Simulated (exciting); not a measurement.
**Be K-edge absorption of Be3N2, all-electron BSE**

Aim: the Be K absorption edge of Be3N2 with the electron–hole interaction treated explicitly, and what each term of the kernel does.

Main program and level: exciting sodium; X-ray absorption, core-level Bethe-Salpeter equation, exchange and statically screened direct term, Tamm-Dancoff, all-electron LAPW+lo LDA.

## Step 1: The structure

It takes space group P6_3/mmc (No. 194, hexagonal). The conventional cell has a = 2.842 Å, b = 2.842 Å, c = 9.747 Å, α = 90.00°, β = 90.00°, γ = 120.00°. N has 5 Be at 1.64 to 1.67 Å nearest. N has 6 Be at 1.81 Å nearest. Nearest to Be lie 3 N at 1.64 Å. Nearest to Be lie 4 N at 1.67 to 1.81 Å. Farther neighbours and most contacts between anions are not listed.

Coordinates:

```
N Be
1.0
     2.84168    0.00000    0.00000
    -1.42084    2.46097    0.00000
     0.00000    0.00000    9.74684
N Be
4 6
Direct
  0.66667 0.33333 0.75000
  0.33333 0.66667 0.25000
  0.00000 0.00000 0.50000
  0.00000 0.00000 0.00000
  0.00000 0.00000 0.75000
  0.00000 0.00000 0.25000
  0.33333 0.66667 0.42151
  0.66667 0.33333 0.92151
  0.66667 0.33333 0.57849
  0.33333 0.66667 0.07849
```

Differences between curves are given as r.m.s. difference over r.m.s. height.

## Step 2: The self-consistent potential

The species files are the program's own, with muffin-tin radii set in the input.

input.xml reads:

```
<input>
  <title>Be3N2</title>
  <structure speciespath="." autormt="false" epslat="1.0e-5">
    <crystal>
      <basevect>5.3699954708 0.0000000000 0.0000000000</basevect>
      <basevect>-2.6849977355 4.6505524959 0.0000000000</basevect>
      <basevect>0.0000000000 0.0000000000 18.4188600858</basevect>
    </crystal>
    <species speciesfile="N.xml" rmt="1.504">
      <atom coord="0.6666666667 0.3333333333 0.7500000000"/>
      <atom coord="0.3333333333 0.6666666667 0.2500000000"/>
      <atom coord="0.0000000000 0.0000000000 0.5000000000"/>
      <atom coord="0.0000000000 0.0000000000 0.0000000000"/>
    </species>
    <species speciesfile="Be.xml" rmt="1.504">
      <atom coord="0.0000000000 0.0000000000 0.7500000000"/>
      <atom coord="0.0000000000 0.0000000000 0.2500000000"/>
      <atom coord="0.3333333333 0.6666666667 0.4215140300"/>
      <atom coord="0.6666666667 0.3333333333 0.9215140300"/>
      <atom coord="0.6666666667 0.3333333333 0.5784859700"/>
      <atom coord="0.3333333333 0.6666666667 0.0784859700"/>
    </species>
  </structure>
  <groundstate do="fromscratch" xctype="LDA_PW" ngridk="6 6 2" rgkmax="6.5" gmaxvr="14" nempty="8" swidth="0.001" maxscl="100" epsengy="1e-5"/>
</input>
```

Run with:

```console
> OMP_NUM_THREADS=1 mpirun -n 2 exciting
```

Numbers of over 12 decimals in the logs are rounded to 6 here.

The log of the run:

```text
EXCITING SODIUM started
********************************************************************************
* Ground-state run starting from atomic densities                              *
********************************************************************************
+ Starting initialization                                                      +
[... lattice and species ...]
 Spin treatment                             :    spin-unpolarised
 Number of Bravais lattice symmetries       :      24
[...]
valence-band maximum at    1      0.0000  0.0000  0.0000
     conduction-band minimum at    4      0.5000  0.0000  0.0000
+ Self-consistent loop stopped                                                 +
 STATE.OUT is written
********************************************************************************
* Groundstate module stopped                                                   *
********************************************************************************
 Total time spent (seconds)                 :        92.76
| EXCITING SODIUM stopped                                                      =
[key lines of the parts left out:]
Total energy                               :      -305.61740219
Fermi energy                               :         0.29294149
```

Run time: 94 s. Hardware: 2 MPI ranks of Arm Neoverse V2, shared host.

The mesh shows a gap of 3.26 eV. Core levels (Dirac, from the valence top):

| atom | level | energy (eV) |
| --- | --- | --- |
| N | 1s1/2 | -370.4 |
| Be | 1s1/2 | -95.8 |

## Step 3: A richer basis for the empty states

Each species file gets more local orbitals, built from u and its energy derivative at 0.15 Ha and u at 0.9 Ha.

input.xml is that of step 2.

SPECIES.xml, added lines reads:

```
<lo l="L">  <!-- L = 0, 1, 2 -->
  <wf matchingOrder="0" trialEnergy="0.1500" searchE="false"/>
  <wf matchingOrder="1" trialEnergy="0.1500" searchE="false"/>
  <wf matchingOrder="0" trialEnergy="0.9000" searchE="false"/>
</lo>
```

Run with:

```console
> OMP_NUM_THREADS=1 mpirun -n 2 exciting
```

The log of the run:

```text
EXCITING SODIUM started
********************************************************************************
* Ground-state run starting from atomic densities                              *
********************************************************************************
+ Starting initialization                                                      +
[... lattice and species ...]
 Spin treatment                             :    spin-unpolarised
 Number of Bravais lattice symmetries       :      24
[...]
total charge in muffin-tins            :        44.99077897
     total charge                           :        52.00000000
+ Self-consistent loop stopped                                                 +
 STATE.OUT is written
********************************************************************************
* Groundstate module stopped                                                   *
********************************************************************************
 Total time spent (seconds)                 :       183.73
| EXCITING SODIUM stopped                                                      =
[key lines of the parts left out:]
Total energy                               :      -334.18597082
Fermi energy                               :        -0.04260380
```

It took 3.1 min on 2 MPI ranks.

Against the first ground state the total energy moves by -77739 meV an atom and the gap by -3.26 eV. That is too much for a mere gain of freedom: a spurious state has entered, so the shipped basis is kept.

## Step 4: Screening, kernels and BSE for Be atom 7

The absorber has 1 N at 1.67 Å and 3 N at 1.81 Å (distorted tetrahedral, site symmetry 3m).

Changes to input.xml since step 3:

```diff
@@ -23,3 +23,20 @@
   </structure>
-  <groundstate do="fromscratch" xctype="LDA_PW" ngridk="6 6 2" rgkmax="6.5" gmaxvr="14" nempty="8" swidth="0.001" maxscl="100" epsengy="1e-5"/>
+  <groundstate do="skip" xctype="LDA_PW" ngridk="6 6 2" rgkmax="6.5" gmaxvr="14" nempty="8" swidth="0.001" maxscl="100" epsengy="1e-5"/>
+  <xs xstype="BSE" ngridk="6 6 1" ngridq="6 6 1" vkloff="0.097 0.273 0.493" rgkmax="6.5" nempty="29" gqmax="3" lmaxapwwf="5" lmaxemat="2" broad="0.01654" tevout="true">
+    <energywindow intv="3.248 4.865" points="439"/>
+    <screening screentype="full" nempty="50"/>
+    <BSE xas="true" xasspecies="2" xasatom="3" xasedge="K" bsetype="singlet" nstlxas="1 25"/>
+    <qpointset>
+      <qpoint>0 0 0</qpoint>
+    </qpointset>
+    <plan>
+      <doonly task="xsgeneigvec"/>
+      <doonly task="writepmatxs"/>
+      <doonly task="scrgeneigvec"/>
+      <doonly task="scrwritepmat"/>
+      <doonly task="screen"/>
+      <doonly task="scrcoulint"/>
+      <doonly task="exccoulint"/>
+    </plan>
+  </xs>
 </input>
```

input.xml for the last start (plan only) reads:

```
  <plan>
    <doonly task="bse"/>
  </plan>
```

Run with:

```console
> OMP_NUM_THREADS=1 mpirun -n 2 exciting
> OMP_NUM_THREADS=2 exciting
```

The log of the run:

```text
| EXCITING SODIUM started for task xsgeneigvec ( 301)                          =
One-shot GS runs for BSE calculations
One-shot GS runs for k+qmt/2 grids
Info(xsgeneigvec): Generating eigenvectors for Q-point      1
Info(xsgeneigvec): Generation of eigenvectors finished
| EXCITING SODIUM started for task writepmatxs ( 320)                          =
Info(writepmatxs): Momentum matrix elements finished
| EXCITING SODIUM started for task scrgeneigvec ( 401)                         =
One-shot GS runs for BSE calculations
One-shot GS runs for k+qmt/2 grids
[...]
Info(setup_bse_block): Setting up RR part of hamiltonian
Info(setup_bse_block): Singlet spin state
Info(bse): Diagonalizing RR Hamiltonian (TDA)
Info(bse): Invoking Lapack routine ZHEEVR
      1800 eigen solutions found in the interval:
         i1=       1 i2=    1800
Info(bse): Writing excition energies and oscillator strengths to text file.
Info(makespectrum_dist): Making spectrum using formula for coupling with time reversed AR basis.
Info(makespectrum_dist): Using formalism for vanishing momentum transfer.
Info(writederived): Writing quantities derived from the macroscopic dielectric function.
Info(bselauncher): Spectrum finished for iqmt=  1
Info(bselauncher): All done for BSE type singlet
```

The job ended after 12 min (2 MPI ranks).

Wall time by task: xsgeneigvec 18 s, writepmatxs 7.6 s, scrgeneigvec 19 s, scrwritepmat 6.1 s, screen 2 min, scrcoulint 3.5 min, exccoulint 5.7 min, bse 6.2 s.

The Be K spectrum of Be atom 7 (energy from the Kohn–Sham onset, core level to the lowest empty state found on the meshes used, 100.39 eV; the ground-state mesh sets it, and the shifted mesh has its lowest transition 1.25 eV above it; Im ε scaled to the maximum of the singlet run; cut below the end of the band set):

| E (eV) | isotropic | ε ⊥ c | ε ∥ c |
| --- | --- | --- | --- |
| -4.0 | 0.02 | 0.03 | 0.02 |
| -3.5 | 0.03 | 0.03 | 0.02 |
| -3.0 | 0.04 | 0.04 | 0.02 |
| -2.5 | 0.05 | 0.06 | 0.03 |
| -2.0 | 0.06 | 0.08 | 0.03 |
| -1.5 | 0.10 | 0.12 | 0.04 |
| -1.0 | 0.16 | 0.21 | 0.06 |
| -0.5 | 0.36 | 0.49 | 0.10 |
| 0.0 | 0.89 | 1.24 | 0.21 |
| 0.5 | 0.76 | 0.93 | 0.41 |
| 1.0 | 0.60 | 0.69 | 0.42 |
| 1.5 | 0.66 | 0.70 | 0.60 |
| 2.0 | 0.79 | 0.71 | 0.93 |
| 2.5 | 0.91 | 0.87 | 1.00 |
| 3.0 | 0.76 | 0.85 | 0.57 |
| 3.5 | 0.69 | 0.81 | 0.47 |
| 4.0 | 0.61 | 0.71 | 0.41 |
| 4.5 | 0.48 | 0.51 | 0.43 |
| 5.0 | 0.47 | 0.40 | 0.60 |
| 5.5 | 0.48 | 0.34 | 0.74 |
| 6.0 | 0.52 | 0.29 | 0.97 |
| 6.5 | 0.38 | 0.24 | 0.66 |
| 7.0 | 0.32 | 0.26 | 0.44 |
| 7.5 | 0.33 | 0.29 | 0.40 |
| 8.0 | 0.30 | 0.27 | 0.36 |
| 8.5 | 0.28 | 0.28 | 0.29 |
| 9.0 | 0.26 | 0.26 | 0.26 |
| 9.5 | 0.25 | 0.25 | 0.26 |
| 10.0 | 0.28 | 0.26 | 0.32 |
| 10.5 | 0.23 | 0.20 | 0.29 |
| 11.0 | 0.18 | 0.15 | 0.23 |
| 11.5 | 0.16 | 0.15 | 0.17 |
| 12.0 | 0.16 | 0.17 | 0.16 |
| 12.5 | 0.19 | 0.20 | 0.16 |
| 13.0 | 0.18 | 0.19 | 0.15 |
| 13.5 | 0.19 | 0.19 | 0.19 |

Maxima (height): 0.1 eV (0.98), 2.4 eV (0.92), 5.9 eV (0.53) and 9.9 eV (0.28).

The Hamiltonian has 1800 rows. The lowest groups of eigenvalues and the brightest ones, on the scale above (the program counts from the shifted mesh's onset, 1.25 eV higher). Core spinors bring spin-forbidden partners, so dark means forbidden by spin or by symmetry, and the shifted mesh splits states that symmetry would keep together:

| energy (eV) | states within 10 meV | relative strength |
| --- | --- | --- |
| -0.072 | 1 | dark |
| -0.056 | 1 | dark |
| 0.114 | 1 | 0.97 |
| 0.135 | 1 | 1.00 |
| 0.453 | 1 | dark |
| 0.501 | 1 | 0.22 |
| 2.300 | 1 | 0.29 |
| 2.397 | 1 | 0.30 |
| 2.741 | 1 | 0.19 |
| 5.945 | 1 | 0.26 |

## Step 5: Screening, kernels and BSE for Be atom 5

The absorber has 3 N at 1.64 Å (trigonal planar, site symmetry -6m2). The screening of the first site is kept.

Changes to input.xml since step 4:

```diff
@@ -25,5 +25,5 @@
   <xs xstype="BSE" ngridk="6 6 1" ngridq="6 6 1" vkloff="0.097 0.273 0.493" rgkmax="6.5" nempty="29" gqmax="3" lmaxapwwf="5" lmaxemat="2" broad="0.01654" tevout="true">
-    <energywindow intv="3.248 4.865" points="439"/>
+    <energywindow intv="3.201 4.818" points="440"/>
     <screening screentype="full" nempty="50"/>
-    <BSE xas="true" xasspecies="2" xasatom="3" xasedge="K" bsetype="singlet" nstlxas="1 25"/>
+    <BSE xas="true" xasspecies="2" xasatom="1" xasedge="K" bsetype="singlet" nstlxas="1 25"/>
     <qpointset>
@@ -32,7 +32,3 @@
     <plan>
-      <doonly task="xsgeneigvec"/>
       <doonly task="writepmatxs"/>
-      <doonly task="scrgeneigvec"/>
-      <doonly task="scrwritepmat"/>
-      <doonly task="screen"/>
       <doonly task="scrcoulint"/>
```

input.xml for the last start (plan only) reads:

```
  <plan>
    <doonly task="bse"/>
  </plan>
```

The log of the run:

```text
| EXCITING SODIUM started for task writepmatxs ( 320)                          =
Info(writepmatxs): Momentum matrix elements finished
| EXCITING SODIUM started for task scrcoulint ( 440)                           =
Info(scrcoulintlauncher): Setting up screened Coulomb interaction matrix W.
Info(scrcoulintlauncher): Using momentum transfer vectors from list :   1 to  1
Info(scrcoulintlauncher): Calculating screened Coulomb interaction matrix W
Info(scrcoulintlauncher): Momentum transfer list index: iqmt=  1
[...]
Info(setup_bse_block): Setting up RR part of hamiltonian
Info(setup_bse_block): Singlet spin state
Info(bse): Diagonalizing RR Hamiltonian (TDA)
Info(bse): Invoking Lapack routine ZHEEVR
      1800 eigen solutions found in the interval:
         i1=       1 i2=    1800
Info(bse): Writing excition energies and oscillator strengths to text file.
Info(makespectrum_dist): Making spectrum using formula for coupling with time reversed AR basis.
Info(makespectrum_dist): Using formalism for vanishing momentum transfer.
Info(writederived): Writing quantities derived from the macroscopic dielectric function.
Info(bselauncher): Spectrum finished for iqmt=  1
Info(bselauncher): All done for BSE type singlet
```

Wall time 9.3 min (2 MPI ranks).

The Be K spectrum of Be atom 5 (energy from the Kohn–Sham onset, core level to the lowest empty state found on the meshes used, 99.11 eV; the ground-state mesh sets it, and the shifted mesh has its lowest transition 1.26 eV above it; Im ε scaled to the maximum of the singlet run; cut below the end of the band set):

| E (eV) | isotropic | ε ⊥ c | ε ∥ c |
| --- | --- | --- | --- |
| -4.5 | 0.02 | 0.01 | 0.04 |
| -4.0 | 0.02 | 0.01 | 0.06 |
| -3.5 | 0.03 | 0.01 | 0.08 |
| -3.0 | 0.04 | 0.01 | 0.11 |
| -2.5 | 0.06 | 0.01 | 0.16 |
| -2.0 | 0.10 | 0.01 | 0.28 |
| -1.5 | 0.20 | 0.01 | 0.57 |
| -1.0 | 0.52 | 0.02 | 1.54 |
| -0.5 | 0.99 | 0.02 | 2.93 |
| 0.0 | 0.43 | 0.03 | 1.22 |
| 0.5 | 0.23 | 0.04 | 0.61 |
| 1.0 | 0.22 | 0.05 | 0.54 |
| 1.5 | 0.21 | 0.08 | 0.47 |
| 2.0 | 0.22 | 0.13 | 0.40 |
| 2.5 | 0.27 | 0.24 | 0.34 |
| 3.0 | 0.32 | 0.37 | 0.23 |
| 3.5 | 0.33 | 0.40 | 0.17 |
| 4.0 | 0.34 | 0.43 | 0.16 |
| 4.5 | 0.50 | 0.64 | 0.22 |
| 5.0 | 0.81 | 1.06 | 0.31 |
| 5.5 | 0.76 | 1.00 | 0.29 |
| 6.0 | 0.67 | 0.87 | 0.27 |
| 6.5 | 0.43 | 0.55 | 0.19 |
| 7.0 | 0.33 | 0.39 | 0.20 |
| 7.5 | 0.24 | 0.27 | 0.19 |
| 8.0 | 0.22 | 0.26 | 0.14 |
| 8.5 | 0.22 | 0.26 | 0.13 |
| 9.0 | 0.19 | 0.23 | 0.13 |
| 9.5 | 0.18 | 0.21 | 0.13 |
| 10.0 | 0.22 | 0.26 | 0.15 |
| 10.5 | 0.25 | 0.28 | 0.20 |
| 11.0 | 0.23 | 0.23 | 0.23 |
| 11.5 | 0.28 | 0.26 | 0.31 |
| 12.0 | 0.30 | 0.28 | 0.36 |
| 12.5 | 0.23 | 0.22 | 0.24 |
| 13.0 | 0.18 | 0.16 | 0.21 |
| 13.5 | 0.16 | 0.16 | 0.17 |

Maxima (height): -0.6 eV (1.00), 5.1 eV (0.81), 10.4 eV (0.25) and 11.8 eV (0.32).

The Hamiltonian has 1800 rows. The lowest groups of eigenvalues and the brightest ones, on the scale above (the program counts from the shifted mesh's onset, 1.26 eV higher). Core spinors bring spin-forbidden partners, so dark means forbidden by spin or by symmetry, and the shifted mesh splits states that symmetry would keep together:

| energy (eV) | states within 10 meV | relative strength |
| --- | --- | --- |
| -0.967 | 1 | dark |
| -0.562 | 1 | 1.00 |
| 0.616 | 2 | 6.0e-4 |
| 0.648 | 2 | 4.1e-4 |
| 0.675 | 2 | 4.0e-4 |
| 0.714 | 2 | 7.9e-4 |
| 4.941 | 1 | 0.14 |
| 4.976 | 3 | 0.055 |
| 5.016 | 2 | 0.062 |
| 5.068 | 2 | 0.056 |
| 5.776 | 3 | 0.10 |
| 5.907 | 3 | 0.11 |

## Step 6: Independent particles

Changes to input.xml since step 5:

```diff
@@ -27,3 +27,3 @@
     <screening screentype="full" nempty="50"/>
-    <BSE xas="true" xasspecies="2" xasatom="1" xasedge="K" bsetype="singlet" nstlxas="1 25"/>
+    <BSE xas="true" xasspecies="2" xasatom="1" xasedge="K" bsetype="IP" nstlxas="1 25"/>
     <qpointset>
@@ -32,5 +32,3 @@
     <plan>
-      <doonly task="writepmatxs"/>
-      <doonly task="scrcoulint"/>
-      <doonly task="exccoulint"/>
+      <doonly task="bse"/>
     </plan>
```

Run with:

```console
> OMP_NUM_THREADS=2 exciting
```

The log of the run:

```text
| EXCITING SODIUM started for task bse ( 445)                                  =
Info(bselauncher): Init time:    0.386627
Info(bselauncher): Setting up and diagonalizing BSE Hamiltonian.
Info(bselauncher): Using momentum transfer vectors from list :   1 to  1
Info(bselauncher): Distributing qmt-points over   1 processes.
Info(bselauncher): BSE type: IP
Info(bselauncher): Momentum transfer list index: iqmt=  1
Info(bselauncher): Momentum transfer: vqmtl=   0.000   0.000   0.000
Info(bse): Inspecting occupations...
Info(setranges_modxs): Number of non-reduced k-points:       36
[...]
highest unoccupied state:  41
  Opening gap with a scissor of:      0.000/H      0.000/eV
Info(select_transitions): Number of participating transitions:    1800
Info(bse): Selecting transitions...
Info(bse):bsegap (eV):   100.360870
Info(bse): IP requested, nothing much to do
Info(bse): Writing excition energies and oscillator strengths to text file.
Info(makespectrum_dist): Making spectrum using formula for coupling with time reversed AR basis.
Info(makespectrum_dist): Using formalism for vanishing momentum transfer.
Info(writederived): Writing quantities derived from the macroscopic dielectric function.
Info(bselauncher): Spectrum finished for iqmt=  1
Info(bselauncher): All done for BSE type IP
```

Wall time 1.5 s (2 threads).

Maxima (height): 3.9 eV (0.39), 8.4 eV (0.61), 11.3 eV (0.35) and 13.3 eV (0.52). The spectrum differs from the singlet run by 80 % r.m.s. The highest maximum lies at 8.4 eV (0.61), against -0.6 eV (1.00).

## Step 7: Exchange alone

Changes to input.xml since step 6:

```diff
@@ -27,3 +27,3 @@
     <screening screentype="full" nempty="50"/>
-    <BSE xas="true" xasspecies="2" xasatom="1" xasedge="K" bsetype="IP" nstlxas="1 25"/>
+    <BSE xas="true" xasspecies="2" xasatom="1" xasedge="K" bsetype="RPA" nstlxas="1 25"/>
     <qpointset>
```

Run with:

```console
> OMP_NUM_THREADS=2 exciting
```

The log of the run:

```text
| EXCITING SODIUM started for task bse ( 445)                                  =
Info(bselauncher): Init time:    0.388128
Info(bselauncher): Setting up and diagonalizing BSE Hamiltonian.
Info(bselauncher): Using momentum transfer vectors from list :   1 to  1
Info(bselauncher): Distributing qmt-points over   1 processes.
Info(bselauncher): BSE type: RPA
Info(bselauncher): Momentum transfer list index: iqmt=  1
Info(bselauncher): Momentum transfer: vqmtl=   0.000   0.000   0.000
Info(bse): Inspecting occupations...
Info(setranges_modxs): Number of non-reduced k-points:       36
[...]
Info(setup_bse_block): Setting up RR part of hamiltonian
Info(setup_bse_block): Using RPA approximation
Info(bse): Diagonalizing RR Hamiltonian (TDA)
Info(bse): Invoking Lapack routine ZHEEVR
      1800 eigen solutions found in the interval:
         i1=       1 i2=    1800
Info(bse): Writing excition energies and oscillator strengths to text file.
Info(makespectrum_dist): Making spectrum using formula for coupling with time reversed AR basis.
Info(makespectrum_dist): Using formalism for vanishing momentum transfer.
Info(writederived): Writing quantities derived from the macroscopic dielectric function.
Info(bselauncher): Spectrum finished for iqmt=  1
Info(bselauncher): All done for BSE type RPA
```

Elapsed: 6 s, on 2 threads.

Maxima (height): 4.1 eV (0.35), 8.4 eV (0.55), 11.4 eV (0.34) and 13.5 eV (0.52). The spectrum differs from the independent-particle run by 10 % r.m.s. The highest maximum lies at 8.4 eV (0.55), against 8.4 eV (0.61).

[end of part 1 of 2]

[Banner, clock and machine lines of the logs are left out without a mark of their own.]

[Logs are printed without paths, hosts, clocks, repeated set-up lines and the standing remarks that a program may print on its own settings, such as how far it seeks lower states.]

[Hosts, paths, dates, database ids (printed as entryN), source tags and the programs' standing remarks are cut or masked in the printed files.]
